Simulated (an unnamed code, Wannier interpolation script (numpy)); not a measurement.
# 1T ReFI monolayer: intrinsic Hall effects

How large a transverse current does the Berry curvature of 1T ReFI monolayer drive, and how does it follow the filling?

Main program and level: unnamed code; PBE, plane waves, spinors with spin–orbit coupling; Wannier interpolation.

### 1. The starting structure

The cell holds 3 atoms: 1 Re, 1 F and 1 I. Cell: a = 3.416 Å, b = 3.416 Å, c = 15.940 Å, α = 90.0°, β = 90.0°, γ = 120.0°. own sheet built from covalent radii, 13 A of vacuum; start for a relaxation. Vacuum lies along c.

 

### 2. Coarse relaxation

The built sheet is only a guess, so atoms and in-plane cell are relaxed first, cheaply: no spin–orbit coupling and a coarse mesh. The height of the cell is held.

File input.yaml:

```yaml
crystal:
  lattice:
    - [3.41628, 0.0, 0.0]
    - [-1.70814, 2.958585, 0.0]
    - [0.0, 0.0, 15.94]
  atoms:
    - { symbol: Re, position: [0.0, 0.0, 0.52408409], spin: 2.0 }
    - { symbol: F, position: [0.33333333, 0.66666667, 0.58019621] }
    - { symbol: I, position: [0.66666667, 0.33333333, 0.3957197] }
magnetization:
  spin_polarized: true
kpoints:
  mp_grid: { grid: [6, 6, 1] }
scf:
  occupations: { method: fermi_dirac, width: 0.05 }
  max_iter: 100
hamiltonian:
  xc: pbe
relax:
  adjacent_minimum: "off"
  f_tol: 0.05
  max_steps: 40
  cell: { fix: [c, alpha, beta] }
```

Started as:

```
> dft run input.yaml --threads 4 --pin off --max-ram 10240MiB --backend cpu --events-out ev --progress --plain --runs-dir out
```

Numbers of over 12 decimals in the logs are rounded to 6 here.

Output:

```text
Engine: dft, aarch64-unknown-linux-gnu
Pseudopotentials: kind: paw
Pseudopotential: Re, paw, valence charge 15, recommended cutoff 420 eV (normal), Re.paw
Pseudopotential: F, paw, valence charge 7, recommended cutoff 420 eV (normal), F.paw
Pseudopotential: I, paw, valence charge 17, recommended cutoff 420 eV (normal), I.paw
Functional definition: PBE
[...]
F+E_penalty+E_count = -19185.55381096 eV   max|allowed force component| = 3.263e-2 eV/Å   (the final SCF, on the basis selected at the relaxed cell)
  cell:  # Å, volume = 181.9349 Å³
    - [3.630351, 0, 0]
    - [-1.815175, 3.143976, 0]
    - [0, 0, 15.94]
  atoms:
    - { symbol: Re, position: [0, 0, 0.504955] }
    - { symbol: F, position: [0.333333, 0.666667, 0.582613] }
    - { symbol: I, position: [0.666667, 0.333333, 0.412431] }
[key lines of the parts left out:]
SCF converged after 10 iterations
Magnetization: 0.0000 μB (19.5000 up, 19.5000 down)
Free energy (F): -19185.553811 eV
Fermi energy:    1.116862 eV
P = ⅓ Tr σ = -0.0109 GPa (-0.109 kbar)
```

It took 23 s on 4 threads of Arm Neoverse V2, shared host; peak memory 0.47 GiB; 83 s of CPU time.

The steps of the relaxation:

```
step  energy less that of the first step (eV)  largest force component (eV/Å)  pressure (GPa)  volume (Å³)
   1                                   0.0000                          2.9720            0.35       161.11
   2                                  -0.4966                          0.8587            1.78       155.25
   3                                  -0.5092                          0.6131           -1.74       159.05
   4                                  -0.5570                          0.1164            0.05       156.93
   5                                  -0.5586                          0.0899            0.09       157.50
   6                                  -0.5701                          0.5269            0.09       159.53
   7                                  -0.6655                          0.5508            0.82       166.40
   8                                  -0.6975                          1.1070            1.11       178.04
   9                                  -0.7262                          0.3084           -0.46       180.75
  10                                  -0.7302                          0.0037           -0.06       179.99
 11*                                  -0.7516                          0.0070            0.13       179.99
  12                                  -0.7519                          0.0328           -0.01       181.93
 13*                                  -0.7530                          0.0326           -0.01       181.93
```

Relaxation steps marked * repeat the geometry before them on a plane-wave basis chosen anew for their cell, so energy and pressure can jump there.

Forces are held to the 6 operations that the run works with; a distortion that breaks them can't arise in this run.

```csv
cell as run,before,after,change
a (Å),3.416,3.630,+6.3 %
b (Å),3.416,3.630,+6.3 %
```

The atoms that moved most (Å, along periodic axes as changes of fractional coordinates times the final cell, across vacuum about the mean position):

```
atom     dx     dy      dz  length
 Re1  0.000  0.000  -0.305   0.305
  I3  0.000  0.000   0.266   0.266
  F2  0.000  0.000   0.039   0.039
```

Final coordinates:

```cif
data_structure
_symmetry_space_group_name_H-M 'P 1'
_symmetry_Int_Tables_number 1
_cell_length_a 3.6304
_cell_length_b 3.6304
_cell_length_c 15.9400
_cell_angle_alpha 90.000
_cell_angle_beta 90.000
_cell_angle_gamma 120.000
_cell_volume 181.93
loop_
_atom_site_label
_atom_site_type_symbol
_atom_site_fract_x
_atom_site_fract_y
_atom_site_fract_z
_atom_site_occupancy
Re1 Re 0.00000 0.00000 0.50496 1
F2 F 0.33333 0.66667 0.58261 1
I3 I 0.66667 0.33333 0.41243 1
```

### 3. Relaxation

A finer mesh and a tighter force limit carry the relaxation on; a new start also renews the basis for the changed cell.

input.yaml, the sections that differ from step 2:

```yaml
crystal:
  lattice:
    - [3.6303506163, 0.0, 0.0]
    - [-1.8151753081, 3.1439758583, 0.0]
    - [0.0, 0.0, 15.94]
  atoms:
    - { symbol: Re, position: [0.0, 0.0, 0.5049553025], spin: 2.0 }
    - { symbol: F, position: [0.3333333333, 0.6666666667, 0.5826132916] }
    - { symbol: I, position: [0.6666666667, 0.3333333333, 0.412431406] }
kpoints:
  mp_grid: { grid: [8, 8, 1] }
relax:
  adjacent_minimum: "off"
  f_tol: 0.01
  max_steps: 60
  cell: { fix: [c, alpha, beta] }
# magnetization, scf, hamiltonian: as in step 2
```

Output:

```text
[...]
Crystal: 3 atoms, lattice volume = 181.935 Å³
Basis set: ecut = 420 eV, 3533 PW (Γ), exchange–correlation on 50×50×216 points (8 copies of the dense FFT grid, shifted against one another)
Bands: 25, of which v1, the nominal top of the filled ones, is band 20 counted from 1 (19 counted from 0)
Symmetry: 6 space group operations
[...]
--- Relaxed structure (6 steps of the walk, 5 accepted, 2 SCFs on fresh bases) ---
[...]
cell:  # Å, volume = 190.0213 Å³
    - [3.710152, -2.950199138191674e-11, 0]
    - [-1.855076, 3.213086, 0]
    - [0, 0, 15.94]
  atoms:
    - { symbol: Re, position: [3.9279044294480405e-19, 3.9279044294480385e-19, 0.506351] }
    - { symbol: F, position: [0.333333, 0.666667, 0.577146] }
    - { symbol: I, position: [0.666667, 0.333333, 0.416503] }
[key lines of the parts left out:]
SCF converged after 8 iterations
Magnetization: 0.9998 μB (19.9999 up, 19.0001 down)
Free energy (F): -19185.617579 eV
Fermi energy:    1.059196 eV
P = ⅓ Tr σ = -0.0009 GPa (-0.009 kbar)
```

It took 19 s on 4 threads; peak memory 0.49 GiB; 68 s of CPU time.

Relaxation path:

```
step  energy less that of the first step (eV)  largest force component (eV/Å)  pressure (GPa)  volume (Å³)
   1                                   0.0000                          0.2314            0.25       181.93
   2                                  -0.0187                          0.1010            0.23       188.93
   3                                  -0.0178                          0.2303           -0.24       189.77
   4                                  -0.0197                          0.0420            0.08       189.21
   5                                  -0.0198                          0.0006           -0.01       189.51
  6*                                  -0.0248                          0.0009            0.03       189.51
   7                                  -0.0247                          0.0009            0.00       190.02
  8*                                  -0.0249                          0.0008            0.00       190.02
```

Relaxation steps marked * repeat the geometry before them on a plane-wave basis chosen anew for their cell, so energy and pressure can jump there. Relaxation step 3 was tried and not accepted.

The run keeps the 6 symmetry operations that it works with, so distortions that break them were not tested.

```csv
cell as run,before,after,change
a (Å),3.630,3.710,+2.2 %
b (Å),3.630,3.710,+2.2 %
```

The atoms that moved most (Å, along periodic axes as changes of fractional coordinates times the final cell, across vacuum about the mean position):

| atom | dx | dy | dz | length |
| --- | --- | --- | --- | --- |
| F2 | 0.000 | 0.000 | -0.087 | 0.087 |
| I3 | 0.000 | 0.000 | 0.065 | 0.065 |
| Re1 | 0.000 | 0.000 | 0.022 | 0.022 |

Final coordinates:

```cif
data_structure
_symmetry_space_group_name_H-M 'P 1'
_symmetry_Int_Tables_number 1
_cell_length_a 3.7102
_cell_length_b 3.7102
_cell_length_c 15.9400
_cell_angle_alpha 90.000
_cell_angle_beta 90.000
_cell_angle_gamma 120.000
_cell_volume 190.02
loop_
_atom_site_label
_atom_site_type_symbol
_atom_site_fract_x
_atom_site_fract_y
_atom_site_fract_z
_atom_site_occupancy
Re1 Re 0.00000 0.00000 0.50635 1
F2 F 0.33333 0.66667 0.57715 1
I3 I 0.66667 0.33333 0.41650 1
```

The net moment goes from 0.00 to 1.00 μB between the two meshes, so the state isn't converged in the mesh.

The relaxations use PAW potentials, the runs below norm-conserving ones.

### 4. SCF on spinors

Without spin–orbit coupling the anomalous Hall conductivity of a collinear magnet vanishes, so the run uses two-component states. It also sets the energy scale for the windows of the Wannier step. With the coupling on, the direction of the moments lowers the symmetry and decides which components may be finite. A path through the zone is solved too, as a test for the model.

Starting order: parallel moments, majority spin along (0.00, 0.00, 1.00).

File input.yaml:

```yaml
crystal:
  lattice:
    - [3.7101517794, 0.0, 0.0]
    - [-1.8550758897, 3.2130856928, 0.0]
    - [0.0, 0.0, 15.94]
  atoms:
    - { symbol: Re, position: [0.0, 0.0, 0.5063509366], spin: 2.0, spin_axis: [0.0, 0.0, 1.0] }
    - { symbol: F, position: [0.3333333333, 0.6666666667, 0.5771455655] }
    - { symbol: I, position: [0.6666666667, 0.3333333333, 0.416503498] }
kpoints:
  mp_grid: { grid: [7, 7, 1] }
  band_path:
    path:
      - [0.0, 0.0, 0.0]
      - [0.5, 0.0, 0.0]
      - [0.3333333333, 0.3333333333, 0.0]
      - [0.0, 0.0, 0.0]
    npoints: 15
scf:
  occupations: { method: fermi_dirac, width: 0.05 }
  n_extra_bands: 9
  max_iter: 120
hamiltonian:
  xc: pbe
  pseudopotentials: { kind: nc_fr }
magnetization:
  noncollinear: true
  spin_orbit: true
basis:
  ecutwfc: 910.0
output:
  write_bands: true
  eigenvalues: true
checkpoint:
  write: ck
```

Output:

```text
Warning: basis.ecutwfc = 910 eV is below the records' recommended 1142.878222 eV, and the density's cutoff is lower with it unless basis.ecutrho_ratio is high enough to keep the records' density cutoff: compare with a run at a higher cutoff
[...]
Crystal: 3 atoms, lattice volume = 190.021 Å³
Basis set: ecut = 910 eV, 11761 PW (Γ)
Bands: 38, of which v1, the nominal top of the filled ones, is band 29 counted from 1 (28 counted from 0)
Symmetry: 3 space group operations + 3 with time reversal
[...]
k-points: 12 of 49 (time reversal used)
Projection manifold: j_resolved (fully-relativistic pseudo-atomic orbitals)
[...]
Starting moments: Σ|m| = 2 μB on 1 of 3 sites
[...]
SCF iter   1: F=—  HF=-3387.299596 eV  |F-HF|=—  |Δ(HF+E_count)|=         —  Δρ=4.62e-2  dr2=6.45e0  dr2_m=7.60e-1  ethr=3.10e-3  |M|=9.43e-1 ∫|m|=1.11e0 μB  |m|>n=1.5e-1 m-floor=1.5e-1 τ_xc=0.0e0 mc-row=1.5e-1  β_m=0.30  ⟨swp⟩=12.4  Hψ=3009  notcnv=0  defer=4
[...]
SCF iter   7: F=—  HF=-3386.134168 eV  |F-HF|=—  |Δ(HF+E_count)|=   4.28e-3  Δρ=6.25e-3  dr2=6.56e-5  dr2_m=1.71e-2  ethr=1.66e-6  |M|=8.85e-1 ∫|m|=9.80e-1 μB  |m|>n=7.2e-2 m-floor=1.3e-1 τ_xc=4.6e-3 mc-row=1.3e-1 uncertified=30276  β_m=0.30  ⟨swp⟩=2.1  Hψ=772  notcnv=0  defer=24
[...]
spin-set hold released at iteration 7 (site moments contracting): the magnetisation degrees of freedom join the quasi-Newton model from the next iteration; the mixer history was flushed
SCF iter   8: F=—  HF=-3386.136724 eV  |F-HF|=—  |Δ(HF+E_count)|=   2.56e-3  Δρ=4.63e-3  dr2=2.64e-5  dr2_m=9.40e-3  ethr=2.26e-7  |M|=8.78e-1 ∫|m|=9.70e-1 μB  |m|>n=1.1e-1 m-floor=1.1e-1 τ_xc=4.7e-3 mc-row=1.1e-1 uncertified=31469  β_m=0.65  ⟨swp⟩=3.4  Hψ=1095  notcnv=0  defer=24
[...]
SCF iter  21: F=-3386.140415 eV  HF=-3386.140415 eV  |F-HF|=4.98e-10  |Δ(HF+E_count)|=  4.92e-10  Δρ=7.09e-7  dr2=8.80e-10  dr2_m=2.93e-10  ethr=4.82e-12  |M|=8.37e-1 ∫|m|=9.15e-1 μB  |m|>n=7.0e-3 m-floor=7.0e-3 τ_xc=7.5e-3 mc-row=7.0e-3 uncertified=6  ⟨swp⟩=3.0  Hψ=1175  notcnv=0
SCF 1 converged in 21 iterations: F = -3386.140415 eV  dr2 = 8.80e-10
NSCF: frozen V_eff on 46 k-points
SCF converged after 21 iterations
Magnetization: |M| = 0.8368 μB,  M = (+0.0000, +0.0000, +0.8368) μB
Absolute magnetization: 0.9151 μB (∫|m|)
  site 0: m = (+0.0000, -0.0000, +0.5997) μB, |m| = 0.5997 μB  (R = 1.00 Å)
  site 1: m = (-0.0000, -0.0000, +0.0153) μB, |m| = 0.0153 μB  (R = 1.00 Å)
  site 2: m = (+0.0000, +0.0000, -0.0094) μB, |m| = 0.0094 μB  (R = 1.06 Å)
Free energy (F): -3386.140415 eV
[...]
Internal energy: -3386.120150 eV  (E = F + TS)
E sigma→0 (E₀):  -3386.130283 eV
Entropy (-TS):   -0.020265 eV (-6.755 meV/atom)
Fermi energy:    0.654473 eV
[...]
--- Band table (eV; the first three rows and the last of 12) ---
  k-point 0: bands = [... 25 lower, -0.7084, -0.5063, -0.2435, 0.0477, 0.3530, 2.1167, 2.2476, 2.6216, ... 5 higher]
  k-point 1: bands = [... 25 lower, -0.5238, -0.4235, -0.1179, 0.2083, 0.5123, 1.8990, 2.2472, 2.6093, ... 5 higher]
  k-point 2: bands = [... 25 lower, -0.5512, -0.1992, 0.0814, 0.5345, 0.7548, 1.4997, 1.9048, 2.5331, ... 5 higher]
  k-point 11: bands = [... 25 lower, -0.2906, 0.1296, 0.2824, 0.4803, 0.6634, 1.5445, 1.9099, 2.7277, ... 5 higher]
```

Wall time 79 s (4 threads); peak memory 2 GiB.

Reading the cycles: dr2 is the Hartree energy of the density residual (eV), the measure of convergence; HF is the Harris–Foulkes estimate of the energy, which meets the free energy F at convergence.

Read from the output:

- Fermi energy: 0.6545 eV
- magnetization: 0.8368 μB

Spin moment about the atom, smooth weight 0.5 Å wide by atom:

| atom | x (μB) | y (μB) | z (μB) | size |
| --- | --- | --- | --- | --- |
| Re1 | 0.000 | 0.000 | 0.592 | 0.592 |
| F2 | 0.000 | 0.000 | 0.049 | 0.049 |
| I3 | 0.000 | 0.000 | 0.011 | 0.011 |

The run ends ferromagnetic, in the typed pattern.

The cutoff lies under the one recommended for these potentials, to save time; total energies need not be converged at it.

### 5. Topological invariants

The run restarts from the converged density, follows the filled states over planes of the zone, and reads parities where the symmetry of the state allows it.

input.yaml, the sections that differ from step 4:

```yaml
kpoints:
  mp_grid: { grid: [7, 7, 1] }
checkpoint:
  read: ck
output:
  topological_invariants: true
# crystal, scf, hamiltonian, magnetization, basis: as in step 4
```

Output:

```text
[...]
Crystal: 3 atoms, lattice volume = 190.021 Å³
Basis set: ecut = 910 eV, 11761 PW (Γ)
Bands: 38, of which v1, the nominal top of the filled ones, is band 29 counted from 1 (28 counted from 0)
Symmetry: 3 space group operations + 3 with time reversal
[...]
k-points: 12 of 49 (time reversal used)
[...]
the run has no time-reversal symmetry; each plane has a Chern number C
  bands 29 and 30 are separated throughout the plane, as estimated from the states at the SCF's k-points
  smallest direct gap kept (no minimum is searched for): 0.0301 eV, known to 6.2e-4 eV, at k = (0.6071, 0.7857, 0.0000) in reciprocal vectors
  plane       C
  k3 = 0      2
[key lines of the parts left out:]
Converged-ψ floor refinement (derivative, response, wavefunction or occupation consumer): ⟨swp⟩=7.5  Hψ=1912  notcnv=0
SCF converged after 3 iterations
Magnetization: |M| = 0.8368 μB,  M = (+0.0000, -0.0000, +0.8368) μB
Free energy (F): -3386.140415 eV
Fermi energy:    0.654455 eV
```

It took 84 s on 4 threads; peak memory 3.9 GiB; 5.3 min of CPU time.

Planes of the zone:

```csv
normal,place,result
b3,centre,Chern number 2
```

A finite Chern number means a quantised Hall conductance where the Fermi energy lies in the gap. But these bands overlap the next ones in energy by 0.42 eV, so the system conducts: the index belongs to the lowest 29 bands, and no quantised response follows.

### 6. The Wannier set

Hall sums need up to millions of k-points, far too many to solve directly. Wannier functions carry the Hamiltonian from a coarse mesh to any point. States in the frozen window are kept exactly on the mesh, and the wide outer window gives the s and p orbitals states to project on.

Trial orbitals: Re 6s, Re 5d, F 2s, F 2p, I 5s and I 5p (28 spinor functions). The windows are counted from the Fermi energy of the run before: outer to 10.0 eV above it, frozen to 1.9 eV.

Edit input.yaml of step 5 so:

```diff
@@ -25,3 +25,14 @@
   read: ck
+  post_process_only: true
 output:
-  topological_invariants: true
+  wannier:
+    kmesh: [4, 4, 1]
+    projections:
+      - { species: Re, l: s, shell: 6 }
+      - { species: Re, l: d, shell: 5 }
+      - { species: F, l: s, shell: 2 }
+      - { species: F, l: p, shell: 2 }
+      - { species: I, l: s, shell: 5 }
+      - { species: I, l: p, shell: 5 }
+    seedname: w
+    disentanglement: { window: [-23.16, 10.65], frozen_window: [-23.16, 2.56] }
```

Output:

```text
[...]
Crystal: 3 atoms, lattice volume = 190.021 Å³
Basis set: ecut = 910 eV, 11761 PW (Γ)
Bands: 38, of which v1, the nominal top of the filled ones, is band 29 counted from 1 (28 counted from 0)
Symmetry: 3 space group operations + 3 with time reversal
[...]
k-points: 12 of 49 (time reversal used)
Projection manifold: j_resolved (fully-relativistic pseudo-atomic orbitals)
[...]
SCF 1: post-processed at a frozen density
[...]
WARN: eigensolver did not converge (k=0): 2 band(s) unlocked after 20 sweeps at ethr=1.62e-12 eV (storage-precision floor; scheduled 1.00e-12 eV) (lowest unlocked band 36, counted from 0; max residual 1.96e-3 eV among the unlocked bands, 1.96e-3 eV over every band; other slots of this pass that fall short are told together in one closing line; warning suppressed until the next SCF loop or pass starts)
WARN: eigensolver did not converge in 7 slots of this pass, the one above among them; of largest residual over every band (k=6): 4 band(s) unlocked (lowest unlocked band 34, counted from 0; max residual 6.82e-3 eV among the unlocked bands, 6.82e-3 eV over every band); of lowest unlocked band (k=1): band 34
the Wannier pass solved 7 of the 16 points of its mesh, and has the states at the others by symmetry: states obtained by the crystal's operations at points that were solved too leave a residual of 5.05e-13 eV (read by the count's bands and the next), within 1.67e-5 eV
[...]
post-processed at a frozen density (a non-self-consistent diagonalisation pass)
Frozen density: held to its close (this run's Kohn–Sham map moves it by 0.997 times the closing residual that it is held to, a close tighter than 2.5e-8 e/Å³ being held as that figure; up to 4 times is held)
Magnetization: |M| = 0.8368 μB,  M = (+0.0000, -0.0000, +0.8368) μB
Absolute magnetization: 0.9151 μB (∫|m|)
  site 0: m = (+0.0000, +0.0000, +0.5997) μB, |m| = 0.5997 μB  (R = 1.00 Å)
  site 1: m = (+0.0000, +0.0000, +0.0153) μB, |m| = 0.0153 μB  (R = 1.00 Å)
  site 2: m = (-0.0000, -0.0000, -0.0094) μB, |m| = 0.0094 μB  (R = 1.06 Å)
Free energy (F): -3386.140415 eV
[...]
Internal energy: -3386.120150 eV  (E = F + TS)
E sigma→0 (E₀):  -3386.130283 eV
Entropy (-TS):   -0.020265 eV (-6.755 meV/atom)
Fermi energy:    0.654473 eV
[...]
--- Band table (eV; the first three rows and the last of 12) ---
  k-point 0: bands = [... 25 lower, -0.7084, -0.5063, -0.2435, 0.0477, 0.3530, 2.1167, 2.2476, 2.6216, ... 5 higher]
  k-point 1: bands = [... 25 lower, -0.5238, -0.4235, -0.1179, 0.2083, 0.5123, 1.8990, 2.2472, 2.6093, ... 5 higher]
  k-point 2: bands = [... 25 lower, -0.5512, -0.1992, 0.0814, 0.5345, 0.7548, 1.4997, 1.9048, 2.5331, ... 5 higher]
  k-point 11: bands = [... 25 lower, -0.2906, 0.1296, 0.2824, 0.4803, 0.6634, 1.5445, 1.9099, 2.7277, ... 5 higher]
```

Wall time 53 s (4 threads); peak memory 1.6 GiB; 3.5 min of CPU time.

The run warns that some states missed the solver's threshold; the test on the path below shows whether that reached the model.

The run wrote the overlaps, projections and energies for the next step.

(Continued in part 2 of 2.)

[Logs and program files are shortened in this print: banners, set-up blocks, solver, clock and traceback lines can be left out without a mark of their own.]

[Logs are printed without paths, hosts, clocks, repeated set-up lines and the standing remarks that a program may print on its own settings, such as how far it seeks lower states.]

[Hosts, paths, dates, database ids (printed as entryN), source tags and the programs' standing remarks are cut or masked in the printed files.]

[Where a cell is said to come from a database of computed structures, the database is the Materials Project.]

[Lattice constants of own cells that a recipe calls measured were typed without a cited source.]
